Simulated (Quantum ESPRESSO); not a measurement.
# 1T-SnSSe, 1 layer: a series in biaxial strain, part 8 of 9

Wanted: a table for 1T-SnSSe, 1 layer against biaxial strain, and what can be fitted to it.

Quantum ESPRESSO 7.5; plane-wave DFT, PBE, GBRV ultrasoft pseudopotentials.

So far. Step 12 (Relaxation with pw.x, 3 %): The relaxation lowers the energy by 4 meV an atom.

### 15. Relaxation with pw.x, 4 %

Level of this step: plane-wave DFT, PBE, GBRV ultrasoft pseudopotentials (Quantum ESPRESSO 7.5).

m8.relax.in

```
&control
  prefix = 'm8.relax'
  outdir = './out'
  pseudo_dir = './pseudo'
  nstep = 40
  forc_conv_thr = 0.0003
  calculation = 'relax'
  tstress = .true.
/
&system
  ibrav = 0
  nat = 3
  ntyp = 3
  ecutwfc = 50
  ecutrho = 250
  occupations = 'smearing'
  smearing = 'fd'
  degauss = 0.002
/
&electrons
  conv_thr = 1e-09
  mixing_beta = 0.4
  electron_maxstep = 120
  mixing_mode = 'plain'
/
&ions
/
ATOMIC_SPECIES
  Se  78.9710  se_pbe_v1.uspp.F.UPF
  Sn  118.7100  sn_pbe_v1.4.uspp.F.UPF
  S   32.0600  s_pbe_v1.4.uspp.F.UPF
CELL_PARAMETERS angstrom
  3.91236334424000 0.00000000000000 0.00000000000000
  -1.95618167160000 3.38820604512000 0.00000000000000
  0.00000000000000 0.00000000000000 17.04787102000000
ATOMIC_POSITIONS crystal
  Se  0.666666666700 0.333333333300 0.410376054200
  Sn  0.000000000000 0.000000000000 0.505617380500
  S   0.333333333300 0.666666666700 0.591603309700
K_POINTS automatic
  12 12 1 0 0 0
```

The run is started by

```bash
OMP_NUM_THREADS=1 mpirun -n 4 pw.x -nk 4 -in m8.relax.in > m8.relax.out
```

What it wrote:

```text
[banner, memory and clock lines left out]
Program PWSCF v.7.5 starts
[...]
Message from routine setup:
[...]
number of electrons       =        26.00
     number of Kohn-Sham states=           17
     kinetic-energy cutoff     =      50.0000  Ry
     charge density cutoff     =     250.0000  Ry
[...]
number of k points=    19  Fermi-Dirac smearing, width (Ry)=  0.0020
[...]
Dense  grid:   101929 G-vectors     FFT dimensions: (  40,  40, 180)
[...]
negative rho (up, down):  1.607E-04 0.000E+00
     Starting wfcs are   17 randomized atomic wfcs
[...]
negative rho (up, down):  5.033E-05 0.000E+00
[...]
estimated scf accuracy    <       0.53240842 Ry
[...]
negative rho (up, down):  9.934E-05 0.000E+00
[...]
estimated scf accuracy    <       0.09376952 Ry
[...]
negative rho (up, down):  1.435E-04 0.000E+00
[...]
estimated scf accuracy    <       0.03913130 Ry
[...]
negative rho (up, down):  1.795E-04 0.000E+00
[...]
estimated scf accuracy    <       0.02989115 Ry
[...]
negative rho (up, down):  2.248E-04 0.000E+00
[...]
estimated scf accuracy    <       0.00114763 Ry
[...]
negative rho (up, down):  2.350E-04 0.000E+00
[...]
estimated scf accuracy    <       0.00023601 Ry
[...]
negative rho (up, down):  2.416E-04 0.000E+00
[...]
estimated scf accuracy    <       0.00001122 Ry
[...]
negative rho (up, down):  2.439E-04 0.000E+00
[...]
estimated scf accuracy    <       0.00000832 Ry
[...]
negative rho (up, down):  2.451E-04 0.000E+00
[...]
estimated scf accuracy    <       0.00000131 Ry
[...]
negative rho (up, down):  2.459E-04 0.000E+00
[...]
estimated scf accuracy    <       0.00000037 Ry
[...]
negative rho (up, down):  2.463E-04 0.000E+00
[...]
estimated scf accuracy    <       0.00000010 Ry
[...]
negative rho (up, down):  2.466E-04 0.000E+00
[...]
estimated scf accuracy    <          8.9E-09 Ry
[...]
negative rho (up, down):  2.468E-04 0.000E+00
[...]
estimated scf accuracy    <          3.9E-09 Ry
[...]
negative rho (up, down):  2.470E-04 0.000E+00
[...]
the Fermi energy is    -1.7950 ev
!    total energy              =    -227.01453229 Ry
     estimated scf accuracy    <          2.3E-10 Ry
     smearing contrib. (-TS)   =      -0.00000000 Ry
     internal energy E=F+TS    =    -227.01453229 Ry
[...]
one-electron contribution =    -621.23079661 Ry
     hartree contribution      =     317.34698366 Ry
     xc contribution           =     -81.04163652 Ry
     ewald contribution        =     157.91091719 Ry
     convergence has been achieved in  14 iterations
     negative rho (up, down):  2.470E-04 0.000E+00
[...]
Total force =     0.022707     Total SCF correction =     0.000047
[...]
negative rho (up, down):  2.470E-04 0.000E+00
[...]
negative rho (up, down):  2.497E-04 0.000E+00
[...]
negative rho (up, down):  2.482E-04 0.000E+00
[...]
estimated scf accuracy    <       0.00000877 Ry
[...]
negative rho (up, down):  2.477E-04 0.000E+00
[...]
estimated scf accuracy    <       0.00000194 Ry
[...]
negative rho (up, down):  2.475E-04 0.000E+00
[...]
estimated scf accuracy    <       0.00000077 Ry
[...]
negative rho (up, down):  2.475E-04 0.000E+00
[...]
estimated scf accuracy    <       0.00000025 Ry
[...]
negative rho (up, down):  2.474E-04 0.000E+00
[...]
estimated scf accuracy    <       0.00000002 Ry
[...]
negative rho (up, down):  2.474E-04 0.000E+00
[...]
estimated scf accuracy    <          3.6E-09 Ry
[...]
negative rho (up, down):  2.474E-04 0.000E+00
[...]
estimated scf accuracy    <          2.7E-09 Ry
[...]
negative rho (up, down):  2.475E-04 0.000E+00
[...]
the Fermi energy is    -1.7992 ev
!    total energy              =    -227.01500555 Ry
     estimated scf accuracy    <          2.8E-11 Ry
     smearing contrib. (-TS)   =      -0.00000000 Ry
     internal energy E=F+TS    =    -227.01500555 Ry
[...]
one-electron contribution =    -622.56336436 Ry
     hartree contribution      =     318.00976747 Ry
     xc contribution           =     -81.04927211 Ry
     ewald contribution        =     158.58786346 Ry
     convergence has been achieved in   8 iterations
     negative rho (up, down):  2.475E-04 0.000E+00
[...]
Total force =     0.018973     Total SCF correction =     0.000009
[...]
negative rho (up, down):  2.475E-04 0.000E+00
[...]
WARNING: bfgs curvature condition failed, Theta= 0.958
[...]
negative rho (up, down):  2.504E-04 0.000E+00
[...]
negative rho (up, down):  2.487E-04 0.000E+00
[...]
estimated scf accuracy    <       0.00001081 Ry
[...]
negative rho (up, down):  2.482E-04 0.000E+00
[...]
estimated scf accuracy    <       0.00000236 Ry
[...]
negative rho (up, down):  2.480E-04 0.000E+00
[...]
estimated scf accuracy    <       0.00000020 Ry
[...]
negative rho (up, down):  2.480E-04 0.000E+00
[...]
estimated scf accuracy    <       0.00000006 Ry
[...]
negative rho (up, down):  2.480E-04 0.000E+00
[...]
estimated scf accuracy    <       0.00000008 Ry
[...]
negative rho (up, down):  2.480E-04 0.000E+00
[...]
estimated scf accuracy    <          3.4E-09 Ry
[...]
negative rho (up, down):  2.480E-04 0.000E+00
[...]
estimated scf accuracy    <          1.2E-09 Ry
[...]
negative rho (up, down):  2.480E-04 0.000E+00
[...]
the Fermi energy is    -1.8044 ev
!    total energy              =    -227.01543210 Ry
     estimated scf accuracy    <          1.6E-11 Ry
     smearing contrib. (-TS)   =      -0.00000000 Ry
     internal energy E=F+TS    =    -227.01543210 Ry
[...]
one-electron contribution =    -624.04494927 Ry
     hartree contribution      =     318.74674045 Ry
     xc contribution           =     -81.05779441 Ry
     ewald contribution        =     159.34057114 Ry
     convergence has been achieved in   8 iterations
     negative rho (up, down):  2.480E-04 0.000E+00
[...]
Total force =     0.014818     Total SCF correction =     0.000014
[...]
negative rho (up, down):  2.480E-04 0.000E+00
[...]
negative rho (up, down):  2.533E-04 0.000E+00
[...]
negative rho (up, down):  2.500E-04 0.000E+00
[...]
estimated scf accuracy    <       0.00002523 Ry
[...]
negative rho (up, down):  2.490E-04 0.000E+00
[...]
estimated scf accuracy    <       0.00000544 Ry
[...]
negative rho (up, down):  2.488E-04 0.000E+00
[...]
estimated scf accuracy    <       0.00000148 Ry
[...]
negative rho (up, down):  2.489E-04 0.000E+00
[...]
estimated scf accuracy    <       0.00000078 Ry
[...]
negative rho (up, down):  2.489E-04 0.000E+00
[...]
estimated scf accuracy    <       0.00000005 Ry
[...]
negative rho (up, down):  2.490E-04 0.000E+00
[...]
estimated scf accuracy    <          9.0E-09 Ry
[...]
negative rho (up, down):  2.491E-04 0.000E+00
[...]
estimated scf accuracy    <          2.7E-09 Ry
[...]
negative rho (up, down):  2.491E-04 0.000E+00
[...]
estimated scf accuracy    <          6.8E-11 Ry
[...]
negative rho (up, down):  2.491E-04 0.000E+00
[...]
estimated scf accuracy    <          4.8E-11 Ry
[...]
negative rho (up, down):  2.492E-04 0.000E+00
[...]
the Fermi energy is    -1.8056 ev
!    total energy              =    -227.01587731 Ry
     estimated scf accuracy    <          1.1E-11 Ry
     smearing contrib. (-TS)   =      -0.00000000 Ry
     internal energy E=F+TS    =    -227.01587731 Ry
[...]
one-electron contribution =    -626.28755209 Ry
     hartree contribution      =     319.86227033 Ry
     xc contribution           =     -81.07078208 Ry
     ewald contribution        =     160.48018653 Ry
     convergence has been achieved in  10 iterations
     negative rho (up, down):  2.492E-04 0.000E+00
[...]
Total force =     0.008482     Total SCF correction =     0.000008
[...]
negative rho (up, down):  2.492E-04 0.000E+00
[...]
negative rho (up, down):  2.569E-04 0.000E+00
[...]
negative rho (up, down):  2.516E-04 0.000E+00
[...]
estimated scf accuracy    <       0.00004516 Ry
[...]
negative rho (up, down):  2.502E-04 0.000E+00
[...]
estimated scf accuracy    <       0.00001063 Ry
[...]
negative rho (up, down):  2.502E-04 0.000E+00
[...]
estimated scf accuracy    <       0.00000917 Ry
[...]
negative rho (up, down):  2.505E-04 0.000E+00
[...]
estimated scf accuracy    <       0.00000085 Ry
[...]
negative rho (up, down):  2.508E-04 0.000E+00
[...]
estimated scf accuracy    <       0.00000008 Ry
[...]
negative rho (up, down):  2.510E-04 0.000E+00
[...]
estimated scf accuracy    <       0.00000001 Ry
[...]
negative rho (up, down):  2.511E-04 0.000E+00
[...]
estimated scf accuracy    <          1.9E-09 Ry
[...]
negative rho (up, down):  2.512E-04 0.000E+00
[...]
estimated scf accuracy    <          8.7E-11 Ry
[...]
negative rho (up, down):  2.513E-04 0.000E+00
[...]
estimated scf accuracy    <          1.0E-10 Ry
[...]
negative rho (up, down):  2.514E-04 0.000E+00
[...]
the Fermi energy is    -1.8031 ev
!    total energy              =    -227.01609125 Ry
     estimated scf accuracy    <          3.1E-12 Ry
     smearing contrib. (-TS)   =      -0.00000000 Ry
     internal energy E=F+TS    =    -227.01609125 Ry
[...]
one-electron contribution =    -629.27938069 Ry
     hartree contribution      =     321.35060997 Ry
     xc contribution           =     -81.08827091 Ry
     ewald contribution        =     162.00095038 Ry
     convergence has been achieved in  10 iterations
     negative rho (up, down):  2.514E-04 0.000E+00
[...]
Total force =     0.000669     Total SCF correction =     0.000006
[...]
negative rho (up, down):  2.514E-04 0.000E+00
[...]
negative rho (up, down):  2.513E-04 0.000E+00
[...]
negative rho (up, down):  2.513E-04 0.000E+00
[...]
estimated scf accuracy    <       0.00000004 Ry
[...]
negative rho (up, down):  2.513E-04 0.000E+00
[...]
estimated scf accuracy    <       0.00000007 Ry
[...]
negative rho (up, down):  2.513E-04 0.000E+00
[...]
estimated scf accuracy    <          3.2E-09 Ry
[...]
negative rho (up, down):  2.513E-04 0.000E+00
[...]
estimated scf accuracy    <          2.8E-10 Ry
[...]
negative rho (up, down):  2.513E-04 0.000E+00
[...]
estimated scf accuracy    <          4.2E-11 Ry
[...]
negative rho (up, down):  2.513E-04 0.000E+00
[...]
the Fermi energy is    -1.8039 ev
!    total energy              =    -227.01609162 Ry
     estimated scf accuracy    <          5.4E-12 Ry
     smearing contrib. (-TS)   =      -0.00000000 Ry
     internal energy E=F+TS    =    -227.01609162 Ry
[...]
one-electron contribution =    -629.24046738 Ry
     hartree contribution      =     321.33128130 Ry
     xc contribution           =     -81.08803141 Ry
     ewald contribution        =     161.98112586 Ry
     convergence has been achieved in   6 iterations
     negative rho (up, down):  2.513E-04 0.000E+00
[...]
Total force =     0.000377     Total SCF correction =     0.000014
[...]
negative rho (up, down):  2.513E-04 0.000E+00
[...]
negative rho (up, down):  2.512E-04 0.000E+00
[...]
negative rho (up, down):  2.512E-04 0.000E+00
[...]
estimated scf accuracy    <       0.00000007 Ry
[...]
negative rho (up, down):  2.512E-04 0.000E+00
[...]
estimated scf accuracy    <       0.00000014 Ry
[...]
negative rho (up, down):  2.512E-04 0.000E+00
[...]
estimated scf accuracy    <          2.7E-09 Ry
[...]
negative rho (up, down):  2.512E-04 0.000E+00
[...]
estimated scf accuracy    <          5.3E-10 Ry
[...]
negative rho (up, down):  2.512E-04 0.000E+00
[...]
estimated scf accuracy    <          5.6E-11 Ry
[...]
negative rho (up, down):  2.512E-04 0.000E+00
[...]
the Fermi energy is    -1.8046 ev
!    total energy              =    -227.01609178 Ry
     estimated scf accuracy    <          5.0E-12 Ry
     smearing contrib. (-TS)   =      -0.00000000 Ry
     internal energy E=F+TS    =    -227.01609178 Ry
[...]
one-electron contribution =    -629.23592324 Ry
     hartree contribution      =     321.32906535 Ry
     xc contribution           =     -81.08799023 Ry
     ewald contribution        =     161.97875634 Ry
     convergence has been achieved in   6 iterations
     negative rho (up, down):  2.512E-04 0.000E+00
[...]
Total force =     0.000019     Total SCF correction =     0.000016
[...]
negative rho (up, down):  2.512E-04 0.000E+00
[...]
```

The job ended after 4.7 min (4 MPI ranks of Arm Neoverse N1, shared host; peak memory 0.74 GiB; 19 min of CPU time).

The steps of the relaxation:

```csv
step,energy less that of the first step (eV),largest force (eV/Å)
1,0.0000,0.4265
2,-0.0064,0.3525
3,-0.0122,0.2719
4,-0.0183,0.1574
5,-0.0212,0.0138
6,-0.0212,0.0079
7,-0.0212,0.0004
```

The atoms that moved most (Å):

```csv
atom,dx,dy,dz,length
Se1,0.000,0.000,0.051,0.051
S3,0.000,0.000,-0.051,0.051
```

Final coordinates:

```
Se Sn S
1.0
     3.91236    0.00000    0.00000
    -1.95618    3.38821    0.00000
     0.00000    0.00000   17.04787
Se Sn S
1 1 1
Direct
  0.66667 0.33333 0.41339
  0.00000 0.00000 0.50557
  0.33333 0.66667 0.58863
```

The relaxation lowers the energy by 7 meV an atom.

This step gave:

* free energy: -3088.7113 eV
* Fermi energy: -1.805 eV

(Continued in part 9 of 9.)

[Logs are printed without paths, hosts, clocks, repeated set-up lines and the standing remarks that a program may print on its own settings, such as how far it seeks lower states.]

[Hosts, paths, dates, database ids (printed as entryN), source tags and the programs' standing remarks are cut or masked in the printed files.]

[Maps of the electrostatic potential energy from the unnamed code leave out the sawtooth potential of an applied field or a dipole correction, so their vacuum need not be flat; planar profiles and work functions include it.]
